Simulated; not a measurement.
# Simulated STM of Rh(111)-c(4x2)-Bi surface alloy, part 2 of 3

Aim: Tersoff-Hamann images and vacuum spectra of Rh(111)-c(4x2)-Bi surface alloy.

Plane-wave DFT, LDA, built-in PAW (the session's first sound run).

So far, work function, upper face (eV): step 2 (relaxation) 4.62.

## 3. Band densities for the images

This step: plane-wave DFT, LDA, built-in PAW; Tersoff-Hamann images.

In the Tersoff-Hamann model the current follows the density of the states between the Fermi level and the bias, at the tip's place. That density is a faint tail, so the mesh is dense, empty bands are added and converged tightly, and narrow windows give the spectrum.

Contents of input.yaml:

```yaml
crystal:
  lattice:
    - [5.374011537, 0.0, 0.0]
    - [0.0, 4.6540305113, 0.0]
    - [0.0, 0.0, 23.9777930688]
  atoms:
    - { symbol: Rh, position: [0.0, 0.0, 0.3544946766] }
    - { symbol: Rh, position: [0.25, 0.5, 0.3544946766] }
    - { symbol: Rh, position: [0.5, 0.0, 0.3544946766] }
    - { symbol: Rh, position: [0.75, 0.5, 0.3544946766] }
    - { symbol: Rh, position: [0.0, 0.66666667, 0.4459931317] }
    - { symbol: Rh, position: [0.25, 0.16666667, 0.4459931317] }
    - { symbol: Rh, position: [0.5, 0.66666667, 0.4459931317] }
    - { symbol: Rh, position: [0.75, 0.16666667, 0.4459931317] }
    - { symbol: Rh, position: [-0.0017335505, 0.3318351779, 0.534047006] }
    - { symbol: Rh, position: [0.25, 0.8347986802, 0.5337309264] }
    - { symbol: Rh, position: [0.5017335505, 0.3318351779, 0.534047006] }
    - { symbol: Rh, position: [0.75, 0.8293925204, 0.5350503928] }
    - { symbol: Rh, position: [0.0091207282, 0.0016048844, 0.6226993325] }
    - { symbol: Rh, position: [0.25, 0.5060869332, 0.6233084046] }
    - { symbol: Rh, position: [0.4908792718, 0.0016048844, 0.6226993325] }
    - { symbol: Bi, position: [0.75, 0.503055588, 0.6491646556] }
kpoints:
  mp_grid: { grid: [12, 14, 1] }
hamiltonian:
  xc: lda
scf:
  occupations: { method: fermi_dirac, width: 0.05 }
  convergence: { dr2_threshold: 1.0e-09 }
  n_extra_bands: 31
efield:
  axis: 3
  dipole_correction: true
  ramp_position: 0.97
  ramp_width: 0.06
output:
  band_densities:
    - { e_range: [-0.05, 0] }
    - { e_range: [-0.4, 0] }
    - { e_range: [-1.2, 0] }
    - { e_range: [0, 0.05] }
    - { e_range: [0, 0.4] }
    - { e_range: [0, 1.2] }
    - { e_range: [-2.0, -1.8] }
    - { e_range: [-1.8, -1.6] }
    - { e_range: [-1.6, -1.4] }
    - { e_range: [-1.4, -1.2] }
    - { e_range: [-1.2, -1.0] }
    - { e_range: [-1.0, -0.8] }
    - { e_range: [-0.8, -0.6] }
    - { e_range: [-0.6, -0.4] }
    - { e_range: [-0.4, -0.2] }
    - { e_range: [-0.2, 0.0] }
    - { e_range: [0.0, 0.2] }
    - { e_range: [0.2, 0.4] }
    - { e_range: [0.4, 0.6] }
    - { e_range: [0.6, 0.8] }
    - { e_range: [0.8, 1.0] }
    - { e_range: [1.0, 1.2] }
    - { e_range: [1.2, 1.4] }
    - { e_range: [1.4, 1.6] }
    - { e_range: [1.6, 1.8] }
    - { e_range: [1.8, 2.0] }
  band_residual_tolerance: 0.0001
  dos: { projected: true, e_range: [-5, 4] }
  write_potential: true
  write_density: true
  volumetric_format: npy
```

Command:

```bash
dft run input.yaml --threads 4 --pin off --max-ram 6144MiB --backend cpu --events-out ev --progress --plain --runs-dir out
```

Numbers of over 12 decimals in the logs are rounded to 6 here.

Log:

```text
[...]
Crystal: 16 atoms, lattice volume = 599.704 Å³
Basis set: ecut = 420 eV, 11667 PW (Γ)
Bands: 166, of which v1, the nominal top of the filled ones, is band 135 counted from 1 (134 counted from 0)
Symmetry: 2 space group operations
[...]
k-points: 56 of 168 (time reversal used)
[...]
SCF iter   1: F=—  HF=-106259.215143 eV  |F-HF|=—  |Δ(HF+E_count)|=         —  Δρ=1.56e-2  dr2=1.63e1  ethr=1.77e-3  p=0.184 e·Å  D=5.54e-2 V/Å  ΔV_dip=-1.33 eV  dr2_dipole=6.90e0  V_vac-E_F(+/−)=4.02/5.35 eV  ⟨swp⟩=8.8  Hψ=44560  notcnv=0  defer=337
[...]
SCF iter  12: F=-106258.960432 eV  HF=-106258.960432 eV  |F-HF|=1.02e-10  |Δ(HF+E_count)|=   1.59e-8  Δρ=1.86e-7  dr2=3.36e-10  ethr=1.00e-12  p=0.128 e·Å  D=3.85e-2 V/Å  ΔV_dip=-0.92 eV  dr2_dipole=2.65e-11  V_vac-E_F(+/−)=4.61/5.53 eV  ⟨swp⟩=22.4  Hψ=38872  notcnv=0
SCF 1 converged in 12 iterations: F = -106258.960432 eV  dr2 = 3.36e-10
[...]
NSCF: frozen V_eff on 14 k-points
efield: sawtooth ramp at fractional position 0.9700 (kept from the solve that this one continues, or follows in the run), width 0.0600; the density the first Hamiltonian is built on has a dipole p = 0.128 e·Å; the dipole correction subtracts the counter field D = 3.85e-2 V/Å, which shifts the + side's vacuum level by -0.92 eV against the − side's; the planar-averaged density in the ramp window peaks in size at 1.4e-6 e/Å³
WARN: The input density's exchange-correlation potential varies sharply where the density is thin. Do not read a vacuum level from v_tot or v_xc, or from such a field of the output density. On a cell that repeats whose density bears no net charge and no dipole along the vacuum's axis use v_es (v_loc + v_h of the components); under efield.dipole_correction with no amplitude use v_es + v_field, which holds any external [...]
SCF converged after 12 iterations
Free energy (F): -106258.960432 eV
[...]
Internal energy: -106258.759208 eV  (E = F + TS)
E sigma→0 (E₀):  -106258.859820 eV
Entropy (-TS):   -0.201223 eV (-12.576 meV/atom)
Fermi energy:    5.099799 eV
Dipole field:    D = 0.038503 V/Å  (p = 0.127606 e·Å, saw-weighted, corrected)
Work function:   Φ+ = 4.6082 eV   Φ− = 5.5314 eV
[...]
--- Band table (eV; the first three rows and the last of 56) ---
  k-point 0: bands = [... 131 lower, 4.9068, 5.0448, 5.2367, 5.3181, 5.3985, 5.5301, 5.5854, 5.6552, ... 27 higher]
  k-point 1: bands = [... 131 lower, 4.9043, 5.0079, 5.1585, 5.2436, 5.3872, 5.3926, 5.5652, 5.6195, ... 27 higher]
  k-point 2: bands = [... 131 lower, 4.9042, 4.9137, 5.1698, 5.2608, 5.3505, 5.4017, 5.4795, 5.4872, ... 27 higher]
  k-point 55: bands = [... 131 lower, 4.8505, 4.9402, 5.0498, 5.1251, 5.1675, 5.2294, 5.3397, 5.3414, ... 27 higher]
--- Band densities, each state counted as filled ---
  window                                       electrons  max residual (eV)  cut levels
  e_range: [-0.05, 0]                           1.214286             3.6e-6           0
  e_range: [-0.4, 0]                            8.797619             3.6e-6           0
  e_range: [-1.2, 0]                           27.523810             3.6e-6           0
  e_range: [0, 0.05]                            0.833333             5.1e-6           0
  e_range: [0, 0.4]                            10.630952             4.2e-5           0
  e_range: [0, 1.2]                            23.392857             4.9e-5           0
  e_range: [-2, -1.8]                           4.059524             1.7e-6           0
  e_range: [-1.8, -1.6]                         4.238095             2.2e-6           0
  e_range: [-1.6, -1.4]                         5.047619             1.8e-6           0
  e_range: [-1.4, -1.2]                         4.702381             2.1e-6           0
  e_range: [-1.2, -1]                           4.107143             2.1e-6           0
  e_range: [-1, -0.8]                           5.238095             1.9e-6           0
  e_range: [-0.8, -0.6]                         4.761905             2.0e-6           0
  e_range: [-0.6, -0.4]                         4.619048             2.1e-6           0
  e_range: [-0.4, -0.2]                         4.000000             2.2e-6           0
  e_range: [-0.2, 0]                            4.797619             3.6e-6           0
  e_range: [0, 0.2]                             5.654762             4.2e-5           0
  e_range: [0.2, 0.4]                           4.976190             4.1e-5           0
  e_range: [0.4, 0.6]                           4.976190             4.9e-5           0
  e_range: [0.6, 0.8]                           4.630952             3.5e-5           0
  e_range: [0.8, 1]                             1.761905             3.4e-5           0
  e_range: [1, 1.2]                             1.392857             2.9e-5           0
  e_range: [1.2, 1.4]                           0.964286             3.2e-5           0
  e_range: [1.4, 1.6]                           1.523810             3.4e-5           0
  e_range: [1.6, 1.8]                           0.940476             2.4e-5           0
  e_range: [1.8, 2]                             0.666667             3.3e-5           0
```

The job ended after 4.9 min (4 threads of Arm Neoverse V2, shared host; peak memory 4.3 GiB; 19 min of CPU time).

Reading the cycles: dr2 is the Hartree energy of the density residual (eV), the measure of convergence; HF is the Harris–Foulkes estimate of the energy, which meets the free energy F at convergence.

This step gave:

* energy at zero smearing: -106258.8598 eV
* work function, upper face: 4.608 eV
* work function, lower face: 5.531 eV
* dipole along the normal: 0.1276 e·Å
* decay constant at -0.05 V: 1.211 Å⁻¹
* decay constant at -0.4 V: 1.219 Å⁻¹
* decay constant at -1.2 V: 1.256 Å⁻¹
* decay constant at +0.05 V: 1.211 Å⁻¹
* decay constant at +0.4 V: 1.207 Å⁻¹
* decay constant at +1.2 V: 1.086 Å⁻¹
* step between the vacuum levels: -0.9232 eV

Tip height over the top atom over a1 and a2. Constant current at the density 9.517e-06 e/Å^3, sample bias +0.05 V.

Ten even steps from '_' (2.69 Å) to '@' (3.32 Å):
```
........................________....
::................::::::::::::::::::
::::............::::------====------
--::::::....::::::--==++++****++++==
==----::::::::----==++**########**++
++====--------====++**##%%@@@@%%##**
**++============++**##%%@@@@@@@@%%##
**++++========++++**##%%@@@@@@@@%%##
**++++========++++**##%%@@@@@@@@%%##
**++++========++++**##%%%%@@@@%%%%##
++++============++++**############**
======--------======++++********++++
----------------------============--
::::::::::::::::::::::::::::::::::::
::::::::::::::::::::......____......
..::::........::::......________....
```
Columns: a1 from 0 to 0.944; rows upwards: a2 from 0 to 0.938.

Tip height over the top atom over a1 and a2. Constant current at the density 7.523e-08 e/Å^3, sample bias +0.05 V.

Values in Å, 12 rows by 16 columns, each cell a mean:
```
4.87 4.87 4.87 4.86 4.86 4.86 4.87 4.87 4.87 4.88 4.88 4.88 4.88 4.88 4.88 4.88
4.90 4.89 4.88 4.88 4.87 4.88 4.88 4.89 4.91 4.92 4.93 4.93 4.93 4.93 4.93 4.92
4.96 4.94 4.92 4.91 4.91 4.91 4.92 4.94 4.96 4.98 4.99 5.00 5.01 5.00 4.99 4.98
5.02 5.00 4.98 4.96 4.96 4.96 4.98 5.00 5.03 5.05 5.07 5.08 5.09 5.08 5.07 5.05
5.06 5.04 5.02 5.00 5.00 5.00 5.02 5.04 5.07 5.09 5.12 5.13 5.13 5.13 5.11 5.09
5.09 5.06 5.04 5.03 5.03 5.03 5.04 5.07 5.09 5.12 5.14 5.15 5.16 5.15 5.14 5.12
5.09 5.07 5.05 5.04 5.04 5.04 5.05 5.07 5.09 5.12 5.13 5.15 5.15 5.15 5.13 5.11
5.07 5.05 5.04 5.03 5.03 5.03 5.04 5.05 5.07 5.09 5.10 5.11 5.12 5.11 5.10 5.09
5.03 5.02 5.01 5.00 5.00 5.00 5.01 5.02 5.03 5.04 5.05 5.06 5.06 5.06 5.05 5.04
4.97 4.96 4.96 4.96 4.95 4.96 4.96 4.96 4.97 4.97 4.97 4.98 4.98 4.98 4.97 4.97
4.91 4.91 4.91 4.91 4.91 4.91 4.91 4.91 4.91 4.91 4.91 4.91 4.91 4.91 4.91 4.91
4.88 4.88 4.88 4.88 4.88 4.88 4.88 4.88 4.88 4.87 4.87 4.87 4.87 4.87 4.87 4.87
```
Columns: a1 from 0 to 0.944; rows upwards: a2 from 0 to 0.938.

Tip height over the top atom over a1 and a2. Constant current at the density 8.462e-05 e/Å^3, sample bias +0.4 V.

Values in Å, 12 rows by 16 columns, each cell a mean:
```
2.82 2.81 2.80 2.78 2.77 2.78 2.80 2.82 2.82 2.80 2.77 2.74 2.72 2.74 2.77 2.80
2.85 2.82 2.80 2.78 2.77 2.78 2.80 2.83 2.85 2.86 2.87 2.87 2.88 2.87 2.87 2.86
2.91 2.86 2.83 2.81 2.80 2.81 2.83 2.87 2.92 2.97 3.01 3.04 3.05 3.04 3.01 2.97
3.01 2.94 2.89 2.87 2.86 2.87 2.89 2.95 3.03 3.10 3.17 3.21 3.22 3.21 3.16 3.10
3.08 3.00 2.94 2.92 2.91 2.92 2.95 3.00 3.09 3.18 3.25 3.29 3.31 3.29 3.24 3.17
3.11 3.03 2.97 2.94 2.94 2.94 2.97 3.03 3.13 3.21 3.29 3.33 3.35 3.33 3.28 3.21
3.09 3.01 2.96 2.93 2.93 2.94 2.96 3.02 3.11 3.20 3.27 3.31 3.33 3.31 3.26 3.19
3.04 2.97 2.92 2.90 2.89 2.90 2.93 2.98 3.06 3.14 3.20 3.24 3.26 3.24 3.20 3.13
2.97 2.92 2.88 2.86 2.85 2.86 2.88 2.92 2.98 3.04 3.10 3.13 3.14 3.13 3.09 3.04
2.89 2.86 2.84 2.82 2.81 2.82 2.84 2.86 2.89 2.92 2.94 2.95 2.96 2.95 2.94 2.92
2.85 2.84 2.82 2.80 2.80 2.81 2.82 2.84 2.85 2.84 2.82 2.81 2.80 2.81 2.83 2.84
2.82 2.82 2.81 2.79 2.79 2.79 2.81 2.82 2.82 2.80 2.75 2.71 2.69 2.71 2.76 2.80
```
Columns: a1 from 0 to 0.944; rows upwards: a2 from 0 to 0.938.

Tip height over the top atom over a1 and a2. Constant current at the density 1.604e-05 e/Å^3, sample bias -0.05 V.

Values in Å, 12 rows by 16 columns, each cell a mean:
```
2.65 2.59 2.53 2.48 2.46 2.48 2.54 2.60 2.67 2.71 2.75 2.77 2.78 2.77 2.75 2.71
2.71 2.62 2.53 2.47 2.45 2.48 2.54 2.63 2.73 2.82 2.89 2.94 2.95 2.94 2.89 2.81
2.83 2.69 2.57 2.50 2.47 2.50 2.58 2.70 2.85 2.98 3.07 3.13 3.15 3.13 3.07 2.97
2.97 2.80 2.65 2.55 2.53 2.56 2.66 2.82 3.01 3.15 3.24 3.30 3.32 3.30 3.24 3.13
3.07 2.89 2.72 2.61 2.57 2.61 2.73 2.91 3.10 3.24 3.34 3.39 3.41 3.39 3.33 3.23
3.11 2.93 2.76 2.64 2.60 2.65 2.77 2.95 3.14 3.28 3.38 3.44 3.45 3.43 3.37 3.27
3.11 2.93 2.76 2.64 2.60 2.64 2.77 2.95 3.14 3.27 3.37 3.42 3.44 3.42 3.36 3.26
3.05 2.88 2.72 2.60 2.57 2.61 2.73 2.90 3.08 3.21 3.31 3.36 3.38 3.36 3.30 3.20
2.96 2.80 2.66 2.56 2.52 2.56 2.67 2.82 2.99 3.11 3.20 3.26 3.27 3.25 3.20 3.10
2.82 2.71 2.59 2.51 2.48 2.52 2.60 2.72 2.85 2.95 3.02 3.07 3.09 3.07 3.02 2.94
2.73 2.64 2.56 2.50 2.47 2.50 2.57 2.65 2.74 2.81 2.86 2.89 2.90 2.89 2.86 2.80
2.67 2.61 2.54 2.49 2.47 2.49 2.55 2.62 2.68 2.71 2.74 2.75 2.75 2.75 2.74 2.71
```
Columns: a1 from 0 to 0.944; rows upwards: a2 from 0 to 0.938.

Density over a1 and a2. Constant height 5 Å over the top atom, sample bias +0.05 V.

Ten even steps from '0' (0.54 × 1e-7 e/Å³) to '9' (1.14 × 1e-7 e/Å³):
```
000000000000000000
000000000000011000
110000001112222221
221111112233444433
332222223345666654
543333334567788776
654433445678999987
655444455678999987
665444456678999987
655444455677888877
544444444556677665
433333333444555544
222222222233333333
111111111111111111
000000000000000000
000000000000000000
```
Columns: a1 from 0 to 0.944; rows upwards: a2 from 0 to 0.938.

The local density of states 4 A over the top atom by energy, zero at the Fermi level; values in e/(Å³ eV):

```
energy (eV)  mean over the cell  over Bi (atom 16)  over Rh (atom 13)
      -1.90              6.5e-6             9.6e-6             5.1e-6
      -1.70              7.4e-6             8.8e-6             6.8e-6
      -1.50              6.3e-6             7.2e-6             5.6e-6
      -1.30              8.8e-6             1.0e-5             7.8e-6
      -1.10              8.1e-6             1.2e-5             7.7e-6
      -0.90              1.0e-5             1.3e-5             9.5e-6
      -0.70              9.8e-6             1.1e-5             9.3e-6
      -0.50              1.3e-5             2.5e-5             9.3e-6
      -0.30              1.1e-5             1.5e-5             1.0e-5
      -0.10              2.1e-5             4.0e-5             1.7e-5
      -0.03              2.9e-5             7.5e-5             1.8e-5
       0.03              1.7e-5             3.1e-5             1.2e-5
       0.10              2.4e-5             5.0e-5             1.6e-5
       0.30              1.4e-5             2.6e-5             1.1e-5
       0.50              2.0e-5             3.5e-5             1.5e-5
       0.70              3.7e-5             5.8e-5             3.1e-5
       0.90              4.1e-5             7.0e-5             3.4e-5
       1.10              6.9e-5             9.9e-5             5.5e-5
       1.30              6.2e-5             1.3e-4             4.5e-5
       1.50              1.1e-4             2.5e-4             7.7e-5
       1.70              4.7e-5             9.9e-5             3.6e-5
       1.90              5.8e-5             9.8e-5             5.6e-5
```

States from 0 to 0.05 eV. The planar mean of the window's density by height over the top atom:

```
height over the top atom (Å)  planar mean of the window's density (e/Å³)
                        1.50                                      2.7e-4
                        1.75                                      1.6e-4
                        2.00                                      9.5e-5
                        2.25                                      5.5e-5
                        2.50                                      3.1e-5
                        2.75                                      1.7e-5
                        3.00                                      9.5e-6
                        3.25                                      5.2e-6
                        3.50                                      2.9e-6
                        3.75                                      1.6e-6
                        4.00                                      8.6e-7
                        4.25                                      4.7e-7
                        4.50                                      2.5e-7
                        4.75                                      1.4e-7
                        5.00                                      7.5e-8
                        5.25                                      4.1e-8
                        5.50                                      2.2e-8
                        5.75                                      1.2e-8
                        6.00                                      6.6e-9
                        6.25                                      3.6e-9
                        6.50                                      2.0e-9
                        6.75                                      1.1e-9
```

Projected DOS per atom over height of the atomic layer and energy from the Fermi level. Layers: Rh4 Rh4 Rh4 Rh3 Bi from below.

Values in states/eV, 22 rows by 5 columns, each cell a mean:
```
0.21 0.24 0.22 0.21 0.40
0.15 0.18 0.15 0.15 0.27
0.24 0.21 0.23 0.24 0.48
0.23 0.20 0.21 0.21 0.51
0.24 0.20 0.22 0.24 0.62
0.26 0.20 0.26 0.34 0.83
0.34 0.27 0.32 0.32 0.74
0.87 0.71 0.77 0.69 0.70
1.51 1.83 1.69 1.15 0.38
1.91 1.73 1.55 1.63 0.52
1.71 1.18 1.21 1.53 0.36
2.03 1.25 1.21 1.98 0.35
1.87 1.13 1.41 1.50 0.33
1.82 1.17 1.38 1.80 0.30
1.85 0.97 0.90 1.61 0.38
2.41 1.46 1.41 1.91 0.59
1.84 1.90 1.82 1.98 0.64
1.46 1.69 1.72 1.70 0.73
1.01 1.21 1.32 1.15 0.55
1.28 1.32 1.39 1.37 0.64
1.41 1.34 1.27 1.69 0.84
1.18 1.39 1.10 1.05 0.67
```
Columns: height of the atomic layer (Å) from 8.5 to 15.6 (not evenly spaced); rows upwards: energy from the Fermi level (eV) from -4.97 to 3.92.

Band density in the ca plane at fractional y = 0.500, with atoms of Rh and Bi within 0.2 Å of it.

Values in units of 1e-2 Å⁻³, 8 rows by 16 columns, each cell a mean:
```
0.4 0.9 0.2 0.7 0.2 0.4 0.2 0.1 0.1 0.2 0.0 0.0 0.0 0.0 0.0 0.0
2.7 6.9 1.2 0.1 0.0 0.1 0.1 0.1 0.1 0.4 0.1 0.0 0.0 0.0 0.0 0.0
1.9 4.4 0.8 0.2 0.1 0.1 0.1 0.1 0.1 0.4 0.1 0.0 0.0 0.0 0.0 0.0
0.2 0.4 0.1 0.9 0.2 0.6 0.3 0.1 0.1 0.1 0.0 0.0 0.0 0.0 0.0 0.0
0.3 0.7 0.2 0.6 0.2 0.5 0.2 0.4 0.4 0.0 0.0 0.0 0.0 0.0 0.0 0.0
1.2 4.4 0.5 0.1 0.0 0.1 0.1 2.4 1.5 0.1 0.0 0.0 0.0 0.0 0.0 0.0
1.0 3.3 0.4 0.2 0.1 0.1 0.1 1.8 1.2 0.1 0.0 0.0 0.0 0.0 0.0 0.0
0.2 0.3 0.1 0.8 0.2 0.6 0.2 0.2 0.2 0.1 0.0 0.0 0.0 0.0 0.0 0.0
```
Columns run along c (16.0 Å, from fractional 0.30 to 0.97 of the cell), rows up along a (5.4 Å). Atoms in or near the plane, at fractional coordinates: Rh at (0.35, 0.25), Rh at (0.35, 0.75), Rh at (0.62, 0.25), Bi at (0.65, 0.75).

Band density in the ca plane at fractional y = 0.500, with atoms of Rh and Bi within 0.2 Å of it.

Values in Å⁻³, 8 rows by 16 columns, each cell a mean:
```
0.03 0.06 0.01 0.04 0.01 0.04 0.02 0.00 0.01 0.01 0.00 0.00 0.00 0.00 0.00 0.00
0.12 0.37 0.05 0.01 0.00 0.01 0.01 0.01 0.01 0.01 0.00 0.00 0.00 0.00 0.00 0.00
0.09 0.26 0.04 0.01 0.01 0.01 0.01 0.01 0.01 0.01 0.00 0.00 0.00 0.00 0.00 0.00
0.01 0.03 0.01 0.06 0.02 0.05 0.02 0.00 0.01 0.01 0.00 0.00 0.00 0.00 0.00 0.00
0.03 0.06 0.01 0.04 0.01 0.04 0.02 0.04 0.03 0.00 0.00 0.00 0.00 0.00 0.00 0.00
0.11 0.38 0.05 0.01 0.00 0.01 0.01 0.21 0.15 0.01 0.00 0.00 0.00 0.00 0.00 0.00
0.09 0.28 0.04 0.01 0.01 0.01 0.01 0.14 0.10 0.01 0.00 0.00 0.00 0.00 0.00 0.00
0.02 0.03 0.01 0.05 0.02 0.05 0.02 0.02 0.02 0.00 0.00 0.00 0.00 0.00 0.00 0.00
```
Columns run along c (16.0 Å, from fractional 0.30 to 0.97 of the cell), rows up along a (5.4 Å). Atoms in or near the plane, at fractional coordinates: Rh at (0.35, 0.25), Rh at (0.35, 0.75), Rh at (0.62, 0.25), Bi at (0.65, 0.75).

Band density in the ca plane at fractional y = 0.500, with atoms of Rh and Bi within 0.2 Å of it.

Ten steps, logarithmic in the rise over the least value, from '0' (0.0 Å⁻³) to '9' (1.3 Å⁻³), each cell a mean:
```
23444322455433455421111122110000000000000000
35677632234322343321111222210000000000000000
46899852122111222211112212210000000000000000
46899852011101111111102212210000000000000000
36788741123212233221111222210000000000000000
24555422344323444421111122110000000000000000
23333223565433456421222221100000000000000000
23444322455433455322454321100000000000000000
35777632234322343224787542100000000000000000
46899852122111221136899753100000000000000000
46899852011101111137999753100000000000000000
36888742123211232125898642100000000000000000
24555432344323454323566432100000000000000000
22333213565433566422333221100000000000000000
```
Columns run along c (16.0 Å, from fractional 0.30 to 0.97 of the cell), rows up along a (5.4 Å). Atoms in or near the plane, at fractional coordinates: Rh at (0.35, 0.25), Rh at (0.35, 0.75), Rh at (0.62, 0.25), Bi at (0.65, 0.75).

By hand: a state at energy E under a flat barrier decays with κ = 0.512 √(barrier in eV) Å⁻¹. For the window at +0.05 V the mean barrier is 4.61 − (+0.03) = 4.58 eV, so κ = 1.10 Å⁻¹ for states at the zone centre; the fit gives 1.21 Å⁻¹. It is larger, as for states with momentum along the surface, which decay faster.

Over the biases and setpoints the corrugation runs from 0.20 to 1.0 Å.

(Continued in part 3 of 3.)

[Logs are printed without paths, hosts, clocks, repeated set-up lines and the standing remarks that a program may print on its own settings, such as how far it seeks lower states.]

[Hosts, paths, dates, database ids (printed as entryN), source tags and the programs' standing remarks are cut or masked in the printed files.]
